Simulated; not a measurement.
# Simulated STM of Rh(100)-p(2x2)-Gd, top site, part 3 of 3

Wanted: filled- and empty-state images of Rh(100)-p(2x2)-Gd, top site.

Plane-wave DFT, PBE, built-in PAW (the session's first sound run).

So far, work function, upper face (eV): step 2 (relaxing the slab) 2.46; step 3 (images and spectra) 2.43.

**4. Another functional: hamiltonian.xc = "lda"**

This step: plane-wave DFT, LDA, built-in PAW; Tersoff-Hamann images, but for the change named below.

The geometry is kept and the functional is LDA; other changes against the main runs: but for the change named below files.

File input.yaml:

```yaml
crystal:
  lattice:
    - [5.374011537, 0.0, 0.0]
    - [0.0, 5.374011537, 0.0]
    - [0.0, 0.0, 26.1469371912]
  atoms:
    - { symbol: Rh, position: [0.25, 0.25, 0.3250858767] }
    - { symbol: Rh, position: [0.25, 0.75, 0.3250858767] }
    - { symbol: Rh, position: [0.75, 0.25, 0.3250858767] }
    - { symbol: Rh, position: [0.75, 0.75, 0.3250858767] }
    - { symbol: Rh, position: [0.0, 0.0, 0.3977521315] }
    - { symbol: Rh, position: [0.0, 0.5, 0.3977521315] }
    - { symbol: Rh, position: [0.5, 0.0, 0.3977521315] }
    - { symbol: Rh, position: [0.5, 0.5, 0.3977521315] }
    - { symbol: Rh, position: [0.2549870847, 0.2549870847, 0.4720488624] }
    - { symbol: Rh, position: [0.2549870847, 0.7450129153, 0.4720488624] }
    - { symbol: Rh, position: [0.7450129153, 0.2549870847, 0.4720488624] }
    - { symbol: Rh, position: [0.7450129153, 0.7450129153, 0.4720488624] }
    - { symbol: Rh, position: [0.0, 0.0, 0.5387690956] }
    - { symbol: Rh, position: [0.0, 0.5, 0.5469541768] }
    - { symbol: Rh, position: [0.5, 0.0, 0.5469541768] }
    - { symbol: Rh, position: [0.5, 0.5, 0.5463057511] }
    - { symbol: Gd, position: [0.0, 0.0, 0.6269042054], spin: 7.0 }
magnetization:
  spin_polarized: true
kpoints:
  mp_grid: { grid: [12, 12, 1] }
hamiltonian:
  xc: lda
scf:
  occupations: { method: fermi_dirac, width: 0.05 }
  convergence: { dr2_threshold: 1.0e-09 }
  n_extra_bands: 33
efield:
  axis: 3
  dipole_correction: true
  ramp_position: 0.97
  ramp_width: 0.06
output:
  band_densities: [{ e_range: [-0.4, 0] }, { e_range: [0, 0.4] }]
  write_potential: true
  write_density: true
  volumetric_format: npy
```

Started as:

```bash
$ dft run input.yaml --threads 4 --pin off --max-ram 12288MiB --backend cpu --events-out ev --progress --plain --runs-dir out
```

Numbers of over 12 decimals in the logs are rounded to 6 here.

The program printed:

```text
[...]
Crystal: 17 atoms, lattice volume = 755.124 Å³
Basis set: ecut = 420 eV, 14703 PW (Γ)
Bands: 178, of which v1, the nominal top of the filled ones, is band 145 counted from 1 (144 counted from 0)
Symmetry: 8 space group operations
k-points: 28 of 144
[...]
Starting moments: Σ|m| = 7 μB on 1 of 17 sites
[...]
SCF iter   1: F=—  HF=-109586.623124 eV  |F-HF|=—  |Δ(HF+E_count)|=         —  Δρ=3.24e-2 (↑3.19e-2 ↓3.24e-2)  dr2=4.60e1  dr2_m=1.45e-1  M=6.961 μB ∫|m|=7.033 μB  β_m=1.00  ethr=3.10e-3  p=0.000 e·Å  D=5.89e-8 V/Å  ΔV_dip=-0.00 eV  dr2_dipole=2.69e-1  V_vac-E_F(+/−)=6.09/6.09 eV  ⟨swp⟩=8.0  Hψ=42418  notcnv=0  defer=213
[...]
SCF iter  20: F=-109575.482284 eV  HF=-109575.482284 eV  |F-HF|=2.62e-10  |Δ(HF+E_count)|=   5.37e-9  Δρ=8.59e-8 (↑8.59e-8 ↓8.11e-8)  dr2=7.50e-11  dr2_m=3.58e-11  M=6.910 μB ∫|m|=7.309 μB  ethr=1.00e-12  p=0.451 e·Å  D=1.08e-1 V/Å  ΔV_dip=-2.83 eV  dr2_dipole=1.96e-12  V_vac-E_F(+/−)=2.66/5.49 eV  ⟨swp⟩=2.8  Hψ=23915  notcnv=0
SCF 1 converged in 20 iterations: F = -109575.482284 eV  dr2 = 7.50e-11
[...]
SCF converged after 20 iterations
Magnetization: 6.9098 μB (148.4549 up, 141.5451 down)
Absolute magnetization: 7.3071 μB (∫|ρ↑−ρ↓|, with the PAW one-centre terms)
[...]
Per-site moments (μB) at R_I (Å): [(0.00065643, 1.108390), (0.00065643, 1.108390), (0.00065643, 1.108390), (0.00065643, 1.108390), (-0.00277517, 1.108390), (0.0060204, 1.108390), (0.0060204, 1.108390), (0.0058142, 1.108390), (-0.018278, 1.075577), (-0.018278, 1.075577), (-0.018278, 1.075577), (-0.018278, 1.075577), (-0.016898, 0.950591), (-0.039444, 1.108412), (-0.039444, 1.108412), (-0.00682708, 1.108412), (6.679803, 0.950591)]
Free energy (F): -109575.482284 eV
[...]
Internal energy: -109575.248197 eV  (E = F + TS)
E sigma→0 (E₀):  -109575.365240 eV
Entropy (-TS):   -0.234088 eV (-13.770 meV/atom)
Fermi energy:    4.292659 eV
Dipole field:    D = 0.108058 V/Å  (p = 0.450934 e·Å, saw-weighted, corrected)
Work function:   Φ+ = 2.6632 eV   Φ− = 5.4886 eV
[...]
--- Band table (eV; the first three rows and the last of 56) ---
  k-point 0 ↑: bands = [... 141 lower, 4.1764, 4.1764, 4.2311, 4.2311, 4.4300, 4.5901, 4.6691, 4.6691, ... 29 higher]
  k-point 1 ↑: bands = [... 141 lower, 4.2247, 4.2590, 4.2603, 4.3471, 4.3921, 4.5275, 4.5722, 4.6318, ... 29 higher]
  k-point 2 ↑: bands = [... 141 lower, 4.1722, 4.2530, 4.3404, 4.3429, 4.4264, 4.4639, 4.5015, 4.5761, ... 29 higher]
  k-point 27 ↓: bands = [... 141 lower, 3.8670, 3.8702, 3.8702, 3.9554, 4.0167, 4.0261, 4.0261, 4.6891, ... 29 higher]
--- Band densities, each state counted as filled ---
  window                                       electrons  max residual (eV)  cut levels
  e_range: [-0.4, 0]                 5.979167 + 6.090278             2.7e-6           0
  e_range: [0, 0.4]                  5.138889 + 5.722222             8.3e-6           0
```

The job ended after 11 min (4 threads of Arm Neoverse V1, shared host; peak memory 8 GiB; 44 min of CPU time).

Numbers from this step:

| Item | Value |
| --- | --- |
| energy at zero smearing | -109575.3652 eV |
| total moment | 6.910 μB |
| work function, upper face | 2.663 eV |
| work function, lower face | 5.489 eV |
| dipole along the normal | 0.4509 e·Å |
| decay constant at -0.4 V | 0.8311 Å⁻¹ |
| decay constant at +0.4 V | 0.7699 Å⁻¹ |
| step between the vacuum levels | -2.825 eV |

The work function comes to 2.66 eV, +0.23 eV from the first level.

**5. Another functional: hamiltonian.xc = "r2scan"**

This step: plane-wave DFT, r2SCAN, built-in PAW; Tersoff-Hamann images, but for the change named below.

The geometry is kept and the functional is r2SCAN; other changes against the main runs: but for the change named below files and cutoff 420 → 500.

Edit input.yaml of step 4 so:

```diff
@@ -28,3 +28,3 @@
 hamiltonian:
-  xc: lda
+  xc: r2scan
 scf:
```

The program printed:

```text
[...]
Crystal: 17 atoms, lattice volume = 755.124 Å³
Basis set: ecut = 500 eV, 19123 PW (Γ), exchange–correlation on 160×160×768 points (64 copies of the dense FFT grid, shifted against one another)
Bands: 178, of which v1, the nominal top of the filled ones, is band 145 counted from 1 (144 counted from 0)
Symmetry: 8 space group operations
k-points: 28 of 144
[...]
Starting moments: Σ|m| = 7 μB on 1 of 17 sites
[...]
SCF iter   1: F=—  HF=-111989.185716 eV  |F-HF|=—  |Δ(HF+E_count)|=         —  Δρ=2.73e-2 (↑2.55e-2 ↓2.73e-2)  dr2=3.82e1  dr2_τ=1.69e-1  dr2_m=3.10e-1  M=7.053 μB ∫|m|=7.135 μB  β_m=1.00  ethr=3.10e-3  p=-0.000 e·Å  D=-1.55e-6 V/Å  ΔV_dip=0.00 eV  dr2_dipole=2.65e-3  V_vac-E_F(+/−)=6.13/6.13 eV  ⟨swp⟩=7.5  Hψ=41089  notcnv=0  defer=364
[...]
SCF iter  75: F=-111982.617615 eV  HF=-111982.617615 eV  |F-HF|=2.02e-9  |Δ(HF+E_count)|=  5.24e-10  Δρ=3.75e-7 (↑3.75e-7 ↓3.72e-7)  dr2=5.83e-10  dr2_τ=6.42e-11  dr2_m=8.53e-10  M=8.345 μB ∫|m|=12.365 μB  ethr=1.00e-12  p=0.424 e·Å  D=1.02e-1 V/Å  ΔV_dip=-2.66 eV  dr2_dipole=2.78e-12  V_vac-E_F(+/−)=2.40/5.06 eV  ⟨swp⟩=3.9  Hψ=21104  notcnv=0
SCF 1 converged in 75 iterations: F = -111982.617615 eV  dr2 = 5.83e-10
[...]
SCF converged after 75 iterations
Stability not told: the check came to no verdict; the value that it reports is 1.6e-2 (residual 3.0e-3): no lower mode is shown, and none is ruled out
Magnetization: 8.3446 μB (149.1723 up, 140.8277 down)
Absolute magnetization: 12.3651 μB (∫|ρ↑−ρ↓|, with the PAW one-centre terms)
[...]
Per-site moments (μB) at R_I (Å): [(0.465923, 1.108390), (0.465923, 1.108390), (0.465923, 1.108390), (0.465923, 1.108390), (0.215055, 1.108390), (0.203629, 1.108390), (0.203629, 1.108390), (0.208002, 1.108390), (-0.133941, 1.075577), (-0.133941, 1.075577), (-0.133941, 1.075577), (-0.133941, 1.075577), (-0.196504, 0.950591), (-0.366480, 1.108412), (-0.366480, 1.108412), (-0.388229, 1.108412), (6.903926, 0.950591)]
Free energy (F): -111982.617615 eV
[...]
Internal energy: -111982.389927 eV  (E = F + TS)
E sigma→0 (E₀):  -111982.503771 eV
Entropy (-TS):   -0.227688 eV (-13.393 meV/atom)
Fermi energy:    4.578927 eV
Dipole field:    D = 0.101594 V/Å  (p = 0.423959 e·Å, saw-weighted, corrected)
Work function:   Φ+ = 2.4030 eV   Φ− = 5.0593 eV
[...]
--- Band table (eV; the first three rows and the last of 56) ---
  k-point 0 ↑: bands = [... 141 lower, 4.4167, 4.4167, 4.5048, 4.5048, 4.6565, 4.7297, 4.8619, 4.9581, ... 29 higher]
  k-point 1 ↑: bands = [... 141 lower, 4.4325, 4.4955, 4.5005, 4.5581, 4.6587, 4.7127, 4.8216, 4.8359, ... 29 higher]
  k-point 2 ↑: bands = [... 141 lower, 4.3717, 4.4498, 4.5062, 4.6197, 4.6441, 4.6663, 4.7314, 4.7444, ... 29 higher]
  k-point 27 ↓: bands = [... 141 lower, 4.1545, 4.1661, 4.1661, 4.2674, 4.3148, 4.3148, 4.3322, 5.2159, ... 29 higher]
--- Band densities, each state counted as filled ---
  window                                       electrons  max residual (eV)  cut levels
  e_range: [-0.4, 0]                 5.638889 + 5.909722             2.5e-6           0
  e_range: [0, 0.4]                  4.541667 + 4.763889             3.4e-5           0
```

It took 1.9 h on 4 threads; peak memory 11 GiB; 7.4 h of CPU time.

This step gave:

```yaml
energy_at_zero_smearing: -111982.5038 eV
total_moment: 8.345 μB
work_function_upper_face: 2.403 eV
work_function_lower_face: 5.059 eV
dipole_along_the_normal: 0.4240 e·Å
decay_constant_at_minus_0p4_v: 0.8007 Å⁻¹
decay_constant_at_plus_0p4_v: 0.7480 Å⁻¹
step_between_the_vacuum_levels: -2.656 eV
```

Site moment by atom:

| atom | site moment (μB) |
| --- | --- |
| Rh1 | 0.47 |
| Rh2 | 0.47 |
| Rh3 | 0.47 |
| Rh4 | 0.47 |
| Rh5 | 0.22 |
| Rh6 | 0.20 |
| Rh7 | 0.20 |
| Rh8 | 0.21 |
| Rh9 | -0.13 |
| Rh10 | -0.13 |
| Rh11 | -0.13 |
| Rh12 | -0.13 |
| Rh13 | -0.20 |
| Rh14 | -0.37 |
| Rh15 | -0.37 |
| Rh16 | -0.39 |
| Gd17 | 6.90 |

The work function comes to 2.40 eV, -0.03 eV from the first level.

**6. Varying the input**

This step: plane-wave DFT, PBE, built-in PAW; Tersoff-Hamann images.

A run with a changed input: it repeats the earlier run that gave the images with kpoints.mp_grid.grid from [12, 12, 1] to [3, 3, 1]; its output block differs too.

Edit input.yaml of step 5 so:

```diff
@@ -26,5 +26,5 @@
 kpoints:
-  mp_grid: { grid: [12, 12, 1] }
+  mp_grid: { grid: [3, 3, 1] }
 hamiltonian:
-  xc: r2scan
+  xc: pbe
 scf:
```

The program printed:

```text
[...]
Crystal: 17 atoms, lattice volume = 755.124 Å³
Basis set: ecut = 420 eV, 14703 PW (Γ)
Bands: 178, of which v1, the nominal top of the filled ones, is band 145 counted from 1 (144 counted from 0)
Symmetry: 8 space group operations
k-points: 3 of 9
[...]
Starting moments: Σ|m| = 7 μB on 1 of 17 sites
[...]
SCF iter   1: F=—  HF=-111779.627721 eV  |F-HF|=—  |Δ(HF+E_count)|=         —  Δρ=2.92e-2 (↑2.87e-2 ↓2.92e-2)  dr2=4.74e1  dr2_m=1.67e-1  M=6.951 μB ∫|m|=7.107 μB  β_m=1.00  ethr=3.10e-3  p=0.000 e·Å  D=5.89e-8 V/Å  ΔV_dip=-0.00 eV  dr2_dipole=8.08e-1  V_vac-E_F(+/−)=5.90/5.90 eV  ⟨swp⟩=8.2  Hψ=4396  notcnv=0  defer=25
[...]
SCF iter  27: F=-111770.977869 eV  HF=-111770.977869 eV  |F-HF|=0.00e0  |Δ(HF+E_count)|=  1.89e-10  Δρ=6.63e-8 (↑4.77e-8 ↓6.63e-8)  dr2=1.98e-10  dr2_m=1.01e-11  M=4.074 μB ∫|m|=10.207 μB  ethr=1.00e-12  p=0.414 e·Å  D=9.93e-2 V/Å  ΔV_dip=-2.60 eV  dr2_dipole=3.45e-11  V_vac-E_F(+/−)=2.63/5.23 eV  ⟨swp⟩=13.2  Hψ=4063  notcnv=0
SCF 1 converged in 27 iterations: F = -111770.977869 eV  dr2 = 1.98e-10
[...]
SCF converged after 27 iterations
Magnetization: 4.0745 μB (147.0372 up, 142.9628 down)
Absolute magnetization: 10.2069 μB (∫|ρ↑−ρ↓|, with the PAW one-centre terms)
[...]
Per-site moments (μB) at R_I (Å): [(-0.219978, 1.108390), (-0.219978, 1.108390), (-0.219978, 1.108390), (-0.219978, 1.108390), (-0.122214, 1.108390), (-0.080031, 1.108390), (-0.080031, 1.108390), (-0.079165, 1.108390), (-0.148216, 1.075577), (-0.148216, 1.075577), (-0.148216, 1.075577), (-0.148216, 1.075577), (-0.126894, 0.950591), (-0.318208, 1.108412), (-0.318208, 1.108412), (-0.313518, 1.108412), (6.712099, 0.950591)]
Free energy (F): -111770.977869 eV
[...]
Internal energy: -111770.705316 eV  (E = F + TS)
E sigma→0 (E₀):  -111770.841592 eV
Entropy (-TS):   -0.272553 eV (-16.033 meV/atom)
Fermi energy:    4.488805 eV
Dipole field:    D = 0.099277 V/Å  (p = 0.414292 e·Å, saw-weighted, corrected)
Work function:   Φ+ = 2.6340 eV   Φ− = 5.2298 eV
[...]
--- Band table (eV; the first three rows and the last of 6) ---
  k-point 0 ↑: bands = [... 141 lower, 4.4831, 4.4831, 4.5265, 4.5265, 4.6963, 4.8839, 4.9563, 4.9563, ... 29 higher]
  k-point 1 ↑: bands = [... 141 lower, 4.0895, 4.1312, 4.3216, 4.3546, 4.4283, 4.5714, 4.6458, 4.6578, ... 29 higher]
  k-point 2 ↑: bands = [... 141 lower, 4.0281, 4.0991, 4.1285, 4.1393, 4.1661, 4.2274, 4.3186, 4.4527, ... 29 higher]
  k-point 2 ↓: bands = [... 141 lower, 4.3109, 4.3761, 4.3985, 4.4570, 4.4836, 4.5070, 4.5149, 4.9262, ... 29 higher]
--- Band densities, each state counted as filled ---
  window                                       electrons  max residual (eV)  cut levels
  e_range: [-0.4, 0]                 6.000000 + 6.555556             2.1e-6           0
  e_range: [0, 0.4]                  5.333333 + 3.777778             4.9e-6           0
```

The job ended after 82 s (4 threads; peak memory 2.9 GiB).

| quantity | this run | earlier run | difference |
| --- | --- | --- | --- |
| work function, upper face (eV) | 2.634 | 2.432 | 0.20 |
| work function, lower face (eV) | 5.230 | 5.103 | 0.13 |
| dipole along the normal (e·Å) | 0.4143 | 0.4264 | -0.012 |
| total moment (μB) | 4.074 | 6.848 | -2.8 |
| decay constant at -0.4 V (Å⁻¹) | 0.7811 | 0.7781 | 0.0030 |
| decay constant at +0.4 V (Å⁻¹) | 0.7755 | 0.7129 | 0.063 |

What moves beyond 0.01 in its unit (for the dipole 0.5 % and 5e-5 e·Å): total moment (-2.77 μB), work function, upper face (+0.202 eV), work function, lower face (+0.127 eV), decay constant at +0.4 V (+0.0626 Å⁻¹) and dipole along the normal (-0.0121 e·Å).

The change shows in the results, which are not taken further.

**7. A changed input**

Another changed input: it repeats the earlier run that gave the images with total_charge to -1; its output block differs too.

Edit input.yaml of step 6 so:

```diff
@@ -26,3 +26,3 @@
 kpoints:
-  mp_grid: { grid: [3, 3, 1] }
+  mp_grid: { grid: [12, 12, 1] }
 hamiltonian:
@@ -43 +43,2 @@
   volumetric_format: npy
+total_charge: -1
```

The program printed:

```text
Error: efield: with total_charge ≠ 0 without external_charges — the saw-weighted dipole of a charged cell depends on the ramp position (the isolated-slab reference a dipole correction restores does not exist for a charged slab), so the field energy is ill-defined under the jellium convention; neutralise the cell or drop the efield: block, which crystal.periodic lets a charged slab do
```

It took 0.03 s on 4 threads; peak memory 0.032 GiB.

The program refused the input before any cycle.

The program's message: “Error: efield: with total_charge ≠ 0 without external_charges — the saw-weighted dipole of a charged cell depends on the ramp position (the isolated-slab reference a dipole correction restores does no …”

**8. Outcome**

```yaml
work_function: 2.43 eV
filled_states_sample_bias_minus_0p05_v_setpoint_the_mean_density_at_4_a: corrugation 0.67 Å, highest over Gd
filled_states_sample_bias_minus_0p4_v_setpoint_the_mean_density_at_4_a: corrugation 0.88 Å, highest over Gd
filled_states_sample_bias_minus_1p2_v_setpoint_the_mean_density_at_4_a: corrugation 0.90 Å, highest over Gd
empty_states_sample_bias_plus_0p05_v_setpoint_the_mean_density_at_4_a: corrugation 0.98 Å, highest over Gd
empty_states_sample_bias_plus_0p4_v_setpoint_the_mean_density_at_4_a: corrugation 0.87 Å, highest over Gd
empty_states_sample_bias_plus_1p2_v_setpoint_the_mean_density_at_4_a: corrugation 0.85 Å, highest over Gd
```

In words: The bright spots lie over Gd in the filled states and over Gd in the empty states, with corrugations from 0.67 to 0.98 Å. Between 3 and 5 Å the density falls as exp(−2κz) with κ from 0.60 to 0.84 Å⁻¹, so the current drops by a factor of 3.3 to 5.3 per ångström. A spin-polarised tip changes the corrugation; over all biases run the largest change is from 0.87 to 0.90 Å. Windows of 0.1 eV or less hold few states of the mesh, so their images are sensitive to sampling. The Tersoff-Hamann model takes an s-wave tip and leaves out forces between tip and sample. Images nearer than 3 Å are at the edge of what it can describe. The in-plane cell was held at the value typed in, not relaxed. The magnetic order is the one reached from the typed start; other orders were not compared. Spin-orbit coupling is left out, which matters for the bands of elements this heavy.

[Logs are printed without paths, hosts, clocks, repeated set-up lines and the standing remarks that a program may print on its own settings, such as how far it seeks lower states.]

[Hosts, paths, dates, database ids (printed as entryN), source tags and the programs' standing remarks are cut or masked in the printed files.]
